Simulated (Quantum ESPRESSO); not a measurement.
# How volume moves the moments of MnSb

How does volume change the magnetic state of MnSb?

Main program and level: Quantum ESPRESSO 7.5; PBEsol; plane waves with GBRV 1.5 PBEsol potentials, no spin-orbit coupling.

**1. Set-up**

Symmetry: P6_3/mmc, No. 194, hexagonal system. The conventional cell has a = 4.128 Å, b = 4.128 Å, c = 5.789 Å, α = 90.00°, β = 90.00°, γ = 120.00°. Mn has 6 Sb at 2.79 Å and 2 Mn at 2.89 Å nearest. Nearest to Sb lie 6 Mn at 2.79 Å. Farther neighbours are not listed.

The lattice constants were typed from memory of published values and not checked against a source.

**2. Volume 0.88, ferro ++**

All lengths scale alike; the factor is that of the volume. Atoms keep their fractional places. Seeded atoms are those given a starting moment.

File pw.in:

```
&CONTROL
  calculation = 'scf'
  prefix = 'pwscf'
  outdir = './tmp'
  pseudo_dir = './pseudo'
  disk_io = 'nowf'
  tprnfor = .true.
  tstress = .true.
/
&SYSTEM
  ibrav = 0
  celldm(1) = 8
  nat = 4
  ntyp = 2
  ecutwfc = 40
  ecutrho = 280
  nbnd = 43
  occupations = 'smearing'
  smearing = 'fd'
  degauss = 0.00367493
  nspin = 2
  starting_magnetization(1) = 0.2333
  starting_magnetization(2) = 0
/
&ELECTRONS
  conv_thr = 8d-09
  electron_maxstep = 150
  mixing_beta = 0.3
/
ATOMIC_SPECIES
Mn     54.9380 mn_pbesol_v1.5.uspp.F.UPF
Sb    121.7600 sb_pbesol_v1.4.uspp.F.UPF
CELL_PARAMETERS alat
   0.9344214358834    0.0000000000000    0.0000000000000
  -0.4672107179429    0.8092327314616    0.0000000000000
   0.0000000000000    0.0000000000000    1.3104083557008
ATOMIC_POSITIONS crystal
Mn      0.0000000000    0.0000000000    0.0000000000
Mn      0.0000000000    0.0000000000    0.5000000000
Sb      0.3333333300    0.6666666700    0.2500000000
Sb      0.6666666700    0.3333333300    0.7500000000
K_POINTS automatic
8 8 8 0 0 0
```

Run with:

```bash
$ OMP_NUM_THREADS=1 mpirun -n 4 pw.x -nk 4 -in pw.in > pw.out
```

The log of the run:

```text
Program PWSCF v.7.5 starts

     Message from routine setup:
     using ibrav=0 with symmetry is DISCOURAGED, use correct ibrav instead

     K-points division:     npool     =       4
     Subspace diagonalization in iterative solution of the eigenvalue problem:

     bravais-lattice index     =            0
     lattice parameter (alat)  =       8.0000  a.u.
     unit-cell volume          =     507.3327 (a.u.)^3
     number of atoms/cell      =            4
     number of atomic types    =            2
     number of electrons       =        60.00
     number of Kohn-Sham states=           43
     kinetic-energy cutoff     =      40.0000  Ry
     charge density cutoff     =     280.0000  Ry
     scf convergence threshold =      8.0E-09
     mixing beta               =       0.3000
     number of iterations used =            8  plain     mixing
     Exchange-correlation= SLA  PW   PSX  PSC
                           (   1   4  10   8   0   0   0)

     celldm(1)=   8.000000  celldm(2)=   0.000000  celldm(3)=   0.000000
     celldm(4)=   0.000000  celldm(5)=   0.000000  celldm(6)=   0.000000

     crystal axes: (cart. coord. in units of alat)
               a(1) = (   0.934421   0.000000   0.000000 )
               a(2) = (  -0.467211   0.809233   0.000000 )
               a(3) = (   0.000000   0.000000   1.310408 )

     reciprocal axes: (cart. coord. in units 2 pi/alat)
               b(1) = (  1.070181  0.617869 -0.000000 )
               b(2) = (  0.000000  1.235738  0.000000 )
               b(3) = (  0.000000 -0.000000  0.763121 )

     PseudoPot. # 1 for Mn read from file:
     mn_pbesol_v1.5.uspp.F.UPF
     Pseudo is Ultrasoft + core correction, Zval = 15.0

     PseudoPot. # 2 for Sb read from file:
     sb_pbesol_v1.4.uspp.F.UPF
     Pseudo is Ultrasoft + core correction, Zval = 15.0

     atomic species   valence    mass     pseudopotential
     Mn               15.00    54.93800     Mn( 1.00)
     Sb               15.00   121.76000     Sb( 1.00)

     Starting magnetic structure
     atomic species   magnetization
     Mn              0.233
     Sb              0.000

     24 Sym. Ops., with inversion, found (12 have fractional translation)

   Cartesian axes

     site n.     atom                  positions (alat units)
         1        Mn     tau(   1) = (   0.0000000   0.0000000   0.0000000  )
         2        Mn     tau(   2) = (   0.0000000   0.0000000   0.6552042  )
         3        Sb     tau(   3) = (  -0.0000000   0.5394885   0.3276021  )
         4        Sb     tau(   4) = (   0.4672107   0.2697442   0.9828063  )

     number of k points=    50  Fermi-Dirac smearing, width (Ry)=  0.0037
                       cart. coord. in units 2pi/alat
        k(    1) = (   0.0000000   0.0000000   0.0000000), wk =   0.0019531
        k(    2) = (   0.0000000   0.0000000   0.0953901), wk =   0.0039062
        k(    3) = (   0.0000000   0.0000000   0.1907802), wk =   0.0039062
        k(    4) = (   0.0000000   0.0000000   0.2861703), wk =   0.0039062
        k(    5) = (   0.0000000   0.0000000  -0.3815604), wk =   0.0019531
        [... 45 further k-points ...]

     Dense  grid:    40183 G-vectors     FFT dimensions: (  40,  40,  60)

     Smooth grid:    17251 G-vectors     FFT dimensions: (  32,  32,  48)

     Check: negative core charge=   -0.000031
     Generating pointlists ...
     new r_m :   0.2604 (alat units)  2.0828 (a.u.) for type    1
     new r_m :   0.2604 (alat units)  2.0828 (a.u.) for type    2

     Initial potential from superposition of free atoms

     starting charge      56.9998, renormalised to      60.0000
     Starting wfcs are   44 randomized atomic wfcs

     Self-consistent Calculation

     iteration #  1     ecut=    40.00 Ry     beta= 0.30
     Davidson diagonalization with overlap
     ethr =  1.00E-02,  avg # of iterations =  5.8

     total energy              =    -788.99811962 Ry
     estimated scf accuracy    <       9.63854605 Ry

     total magnetization       =     4.15 Bohr mag/cell
     absolute magnetization    =     4.44 Bohr mag/cell

     iteration #  2     ecut=    40.00 Ry     beta= 0.30
     Davidson diagonalization with overlap
     ethr =  1.00E-02,  avg # of iterations =  3.1

     total energy              =    -790.07423513 Ry
     estimated scf accuracy    <       9.20058059 Ry

     total magnetization       =     2.76 Bohr mag/cell
     absolute magnetization    =     3.47 Bohr mag/cell

     [... further iterations left out ...]

     iteration # 13     ecut=    40.00 Ry     beta= 0.30
     Davidson diagonalization with overlap
     ethr =  9.83E-11,  avg # of iterations =  2.5

     total energy              =    -791.35644255 Ry
     estimated scf accuracy    <       0.00000003 Ry

     total magnetization       =     5.80 Bohr mag/cell
     absolute magnetization    =     6.49 Bohr mag/cell

     iteration # 14     ecut=    40.00 Ry     beta= 0.30
     Davidson diagonalization with overlap
     ethr =  4.83E-11,  avg # of iterations =  1.9

     Magnetic moment per site  (integrated on atomic sphere of radius R)
     atom   1 (R=0.260)  charge= 13.6635  magn=  2.9300
     atom   2 (R=0.260)  charge= 13.6635  magn=  2.9300
     atom   3 (R=0.260)  charge= 12.2181  magn= -0.0943
     atom   4 (R=0.260)  charge= 12.2181  magn= -0.0943

     End of self-consistent calculation

     Number of k-points >= 100: set verbosity='high' to print the bands.

     the Fermi energy is    14.2979 ev

!    total energy              =    -791.35644258 Ry
     estimated scf accuracy    <          2.5E-10 Ry
     smearing contrib. (-TS)   =      -0.00156661 Ry
     internal energy E=F+TS    =    -791.35487597 Ry

     The total energy is F=E-TS. E is the sum of the following terms:
     one-electron contribution =    -363.41204697 Ry
     hartree contribution      =     215.63462535 Ry
     xc contribution           =    -140.18949522 Ry
     ewald contribution        =    -503.38795913 Ry

     total magnetization       =     5.80 Bohr mag/cell
     absolute magnetization    =     6.50 Bohr mag/cell

     convergence has been achieved in  14 iterations

     Forces acting on atoms (cartesian axes, Ry/au):

     atom    1 type  1   force =     0.00000000    0.00000000    0.00000000
     atom    2 type  1   force =     0.00000000    0.00000000    0.00000000
     atom    3 type  2   force =     0.00000000    0.00000000    0.00000000
     atom    4 type  2   force =    -0.00000000   -0.00000000    0.00000000

     Total force =     0.000000     Total SCF correction =     0.000000

     Computing stress (Cartesian axis) and pressure

          total   stress  (Ry/bohr**3)                   (kbar)     P=        5.83
   0.00007681   0.00000000   0.00000000           11.30        0.00        0.00
   0.00000000   0.00007681  -0.00000000            0.00       11.30       -0.00
   0.00000000  -0.00000000  -0.00003466            0.00       -0.00       -5.10

=------------------------------------------------------------------------------=
   JOB DONE.
=------------------------------------------------------------------------------=
```

Run time: 78 s. Hardware: 4 MPI ranks of Intel Xeon at 2.70GHz, shared host; peak memory 0.58 GiB; 5.1 min of CPU time.

Spin moment in the atom's sphere by atom:

```
atom  spin moment in the atom's sphere (μB)
 Mn1                                   2.93
 Mn2                                   2.93
 Sb3                                  -0.09
 Sb4                                  -0.09
```

This step gave:

```
smearing term TS       : 0.02131 eV
pressure               : 0.5834 GPa
magnetization          : 5.796 μB
absolute magnetization : 6.496 μB
final state            : ferromagnetic
```

**3. Volume 0.88, antiferro +-**

pw.in: that of step 2 with these lines changed.

```diff
@@ -13,6 +13,6 @@
   nat = 4
-  ntyp = 2
+  ntyp = 3
   ecutwfc = 40
   ecutrho = 280
-  nbnd = 43
+  nbnd = 39
   occupations = 'smearing'
@@ -22,3 +22,4 @@
   starting_magnetization(1) = 0.2333
-  starting_magnetization(2) = 0
+  starting_magnetization(2) = -0.2333
+  starting_magnetization(3) = 0
 /
@@ -30,3 +31,4 @@
 ATOMIC_SPECIES
-Mn     54.9380 mn_pbesol_v1.5.uspp.F.UPF
+Mn1    54.9380 mn_pbesol_v1.5.uspp.F.UPF
+Mn2    54.9380 mn_pbesol_v1.5.uspp.F.UPF
 Sb    121.7600 sb_pbesol_v1.4.uspp.F.UPF
@@ -37,4 +39,4 @@
 ATOMIC_POSITIONS crystal
-Mn      0.0000000000    0.0000000000    0.0000000000
-Mn      0.0000000000    0.0000000000    0.5000000000
+Mn1     0.0000000000    0.0000000000    0.0000000000
+Mn2     0.0000000000    0.0000000000    0.5000000000
 Sb      0.3333333300    0.6666666700    0.2500000000
```

The log of the run:

```text
     [... lines left out ...]
Program PWSCF v.7.5 starts
     [... lines left out ...]
     number of atoms/cell      =            4
     [... lines left out ...]
     number of electrons       =        60.00
     number of Kohn-Sham states=           39
     kinetic-energy cutoff     =      40.0000  Ry
     charge density cutoff     =     280.0000  Ry
     scf convergence threshold =      8.0E-09
     [... lines left out ...]
     12 Sym. Ops., with inversion, found
     [... lines left out ...]
     number of k points=    65  Fermi-Dirac smearing, width (Ry)=  0.0037
     [... lines left out ...]
     iteration # 15     ecut=    40.00 Ry     beta= 0.30
     [... lines left out ...]
     Magnetic moment per site  (integrated on atomic sphere of radius R)
     atom   1 (R=0.260)  charge= 13.6672  magn=  2.8345
     atom   2 (R=0.260)  charge= 13.6673  magn= -2.8350
     atom   3 (R=0.260)  charge= 12.2155  magn= -0.0000
     atom   4 (R=0.260)  charge= 12.2155  magn= -0.0000
     [... lines left out ...]
     the Fermi energy is    14.2173 ev
!    total energy              =    -791.34158343 Ry
     estimated scf accuracy    <          4.8E-09 Ry
     smearing contrib. (-TS)   =      -0.00283138 Ry
     [... lines left out ...]
     total magnetization       =    -0.00 Bohr mag/cell
     absolute magnetization    =     6.20 Bohr mag/cell
     convergence has been achieved in  15 iterations
     [... lines left out ...]
     Total force =     0.000060     Total SCF correction =     0.000138
     [... lines left out ...]
          total   stress  (Ry/bohr**3)                   (kbar)     P=        3.08
     [... lines left out ...]
```

It took 80 s on 4 MPI ranks; peak memory 0.61 GiB; 5.3 min of CPU time.

Spin moment in the atom's sphere by atom:

```
atom  spin moment in the atom's sphere (μB)
 Mn1                                   2.83
 Mn2                                  -2.83
 Sb3                                   0.00
 Sb4                                   0.00
```

Read from the output:

| Property | Result |
| --- | --- |
| smearing term TS | 0.03852 eV |
| pressure | 0.3078 GPa |
| magnetization | 0 μB |
| absolute magnetization | 6.202 μB |
| final state | antiferromagnetic |

**4. Volume 0.88, no spin polarisation**

pw.in: that of step 3 with these lines changed.

```diff
@@ -13,3 +13,3 @@
   nat = 4
-  ntyp = 3
+  ntyp = 2
   ecutwfc = 40
@@ -20,6 +20,2 @@
   degauss = 0.00367493
-  nspin = 2
-  starting_magnetization(1) = 0.2333
-  starting_magnetization(2) = -0.2333
-  starting_magnetization(3) = 0
 /
@@ -31,4 +27,3 @@
 ATOMIC_SPECIES
-Mn1    54.9380 mn_pbesol_v1.5.uspp.F.UPF
-Mn2    54.9380 mn_pbesol_v1.5.uspp.F.UPF
+Mn     54.9380 mn_pbesol_v1.5.uspp.F.UPF
 Sb    121.7600 sb_pbesol_v1.4.uspp.F.UPF
@@ -39,4 +34,4 @@
 ATOMIC_POSITIONS crystal
-Mn1     0.0000000000    0.0000000000    0.0000000000
-Mn2     0.0000000000    0.0000000000    0.5000000000
+Mn      0.0000000000    0.0000000000    0.0000000000
+Mn      0.0000000000    0.0000000000    0.5000000000
 Sb      0.3333333300    0.6666666700    0.2500000000
```

The log of the run:

```text
     [... lines left out ...]
Program PWSCF v.7.5 starts
     [... lines left out ...]
     number of atoms/cell      =            4
     [... lines left out ...]
     number of electrons       =        60.00
     number of Kohn-Sham states=           39
     kinetic-energy cutoff     =      40.0000  Ry
     charge density cutoff     =     280.0000  Ry
     scf convergence threshold =      8.0E-09
     [... lines left out ...]
     24 Sym. Ops., with inversion, found (12 have fractional translation)
     [... lines left out ...]
     number of k points=    50  Fermi-Dirac smearing, width (Ry)=  0.0037
     [... lines left out ...]
     iteration # 12     ecut=    40.00 Ry     beta= 0.30
     [... lines left out ...]
     the Fermi energy is    13.7732 ev
!    total energy              =    -791.27304635 Ry
     estimated scf accuracy    <          4.7E-09 Ry
     smearing contrib. (-TS)   =      -0.00567455 Ry
     [... lines left out ...]
     convergence has been achieved in  12 iterations
     [... lines left out ...]
     Total force =     0.000000     Total SCF correction =     0.000000
     [... lines left out ...]
          total   stress  (Ry/bohr**3)                   (kbar)     P=     -115.98
     [... lines left out ...]
```

The job ended after 41 s (4 MPI ranks; peak memory 0.46 GiB).

Numbers from this step:

```
smearing term TS : 0.07721 eV
pressure         : -11.60 GPa
final state      : non-magnetic (no spin polarisation)
```

**5. Volume 1.12, ferro ++**

pw.in: that of step 4 with these lines changed.

```diff
@@ -16,3 +16,3 @@
   ecutrho = 280
-  nbnd = 39
+  nbnd = 43
   occupations = 'smearing'
@@ -20,2 +20,5 @@
   degauss = 0.00367493
+  nspin = 2
+  starting_magnetization(1) = 0.2333
+  starting_magnetization(2) = 0
 /
@@ -30,5 +33,5 @@
 CELL_PARAMETERS alat
-   0.9344214358834    0.0000000000000    0.0000000000000
-  -0.4672107179429    0.8092327314616    0.0000000000000
-   0.0000000000000    0.0000000000000    1.3104083557008
+   1.0126388292437    0.0000000000000    0.0000000000000
+  -0.5063194146207    0.8769709836533    0.0000000000000
+   0.0000000000000    0.0000000000000    1.4200983969201
 ATOMIC_POSITIONS crystal
```

The log of the run:

```text
     [... lines left out ...]
Program PWSCF v.7.5 starts
     [... lines left out ...]
     number of atoms/cell      =            4
     [... lines left out ...]
     number of electrons       =        60.00
     number of Kohn-Sham states=           43
     kinetic-energy cutoff     =      40.0000  Ry
     charge density cutoff     =     280.0000  Ry
     scf convergence threshold =      8.0E-09
     [... lines left out ...]
     24 Sym. Ops., with inversion, found (12 have fractional translation)
     [... lines left out ...]
     number of k points=    50  Fermi-Dirac smearing, width (Ry)=  0.0037
     [... lines left out ...]
     iteration # 13     ecut=    40.00 Ry     beta= 0.30
     [... lines left out ...]
     Magnetic moment per site  (integrated on atomic sphere of radius R)
     atom   1 (R=0.282)  charge= 13.7440  magn=  3.7607
     atom   2 (R=0.282)  charge= 13.7440  magn=  3.7607
     atom   3 (R=0.282)  charge= 12.6724  magn= -0.1480
     atom   4 (R=0.282)  charge= 12.6724  magn= -0.1480
     [... lines left out ...]
     the Fermi energy is    10.3970 ev
!    total energy              =    -791.30213524 Ry
     estimated scf accuracy    <          2.8E-09 Ry
     smearing contrib. (-TS)   =      -0.00130713 Ry
     [... lines left out ...]
     total magnetization       =     7.31 Bohr mag/cell
     absolute magnetization    =     8.27 Bohr mag/cell
     convergence has been achieved in  13 iterations
     [... lines left out ...]
     Total force =     0.000000     Total SCF correction =     0.000000
     [... lines left out ...]
          total   stress  (Ry/bohr**3)                   (kbar)     P=      -98.84
     [... lines left out ...]
```

The job ended after 81 s (4 MPI ranks; peak memory 0.63 GiB; 5.4 min of CPU time).

Read from the output:

- smearing term TS: 0.01778 eV
- pressure: -9.884 GPa
- magnetization: 7.306 μB
- absolute magnetization: 8.275 μB
- final state: ferromagnetic
- largest moment: 3.761 μB

**6. Trends**

The runs not shown differ from these in the moved quantity alone.

States, by row:

```
volume       ferro ++       antiferro +-  no spin polarisation
  0.88  ferromagnetic  antiferromagnetic          non-magnetic
  0.91  ferromagnetic  antiferromagnetic          non-magnetic
  0.94  ferromagnetic  antiferromagnetic          non-magnetic
  0.97  ferromagnetic  antiferromagnetic          non-magnetic
     1  ferromagnetic  antiferromagnetic          non-magnetic
  1.03  ferromagnetic  antiferromagnetic          non-magnetic
  1.06  ferromagnetic  antiferromagnetic          non-magnetic
  1.09  ferromagnetic  antiferromagnetic          non-magnetic
  1.12  ferromagnetic  antiferromagnetic          non-magnetic
```

Largest site moment against volume:

```
volume (factor)  ferro ++ (μB)  antiferro +- (μB)
         0.8800           2.93               2.83
         0.9100           3.07               3.00
         0.9400           3.22               3.14
         0.9700           3.33               3.26
         1.0000           3.42               3.37
         1.0300           3.51               3.47
         1.0600           3.60               3.56
         1.0900           3.69               3.65
         1.1200           3.76               3.72
```

Table of energy less that of the parallel start by volume; values in meV a seeded atom:

```
volume (factor)  antiferro +-  no spin polarisation
         0.8800           101                   567
         0.9100           103                   666
         0.9400           106                   769
         0.9700           110                   875
         1.0000           113                   981
         1.0300           115                  1086
         1.0600           118                  1189
         1.0900           121                  1292
         1.1200           124                  1393
```

Table of energy over the lowest by volume; values in meV an atom:

```
volume (factor)  ferro ++  antiferro +-  no spin polarisation
         0.8800         0          50.5                   284
         0.9100      2.47          53.9                   335
         0.9400      12.6          65.4                   397
         0.9700      28.9          83.7                   466
         1.0000      51.5           108                   542
         1.0300      79.3           137                   622
         1.0600       111           170                   706
         1.0900       147           207                   793
         1.1200       185           246                   881
```

**7. Outcome**

```
moment, parallel start       : 2.93 to 3.76 μB
states met from these starts : antiferromagnetic and ferromagnetic
```

The moment of the parallel start goes from 2.93 μB at 0.88 to 3.76 μB at 1.12. The net moment of the cell goes from 5.80 to 7.31 μB. The radius of the spheres follows the nearest distance, so part of the change of the site moments is the spheres'. The largest moment of the start antiferro +- lies between 2.83 and 3.72 μB. The start antiferro +- lies over the parallel one at every finished point, by 101 to 124 meV a seeded atom.

[Logs and program files are shortened in this print: banners, set-up blocks, solver, clock and traceback lines can be left out without a mark of their own.]

[Logs are printed without paths, hosts, clocks, repeated set-up lines and the standing remarks that a program may print on its own settings, such as how far it seeks lower states.]

[Hosts, paths, dates, database ids (printed as entryN), source tags and the programs' standing remarks are cut or masked in the printed files.]

[Where a cell is said to come from a database of computed structures, the database is the Materials Project.]
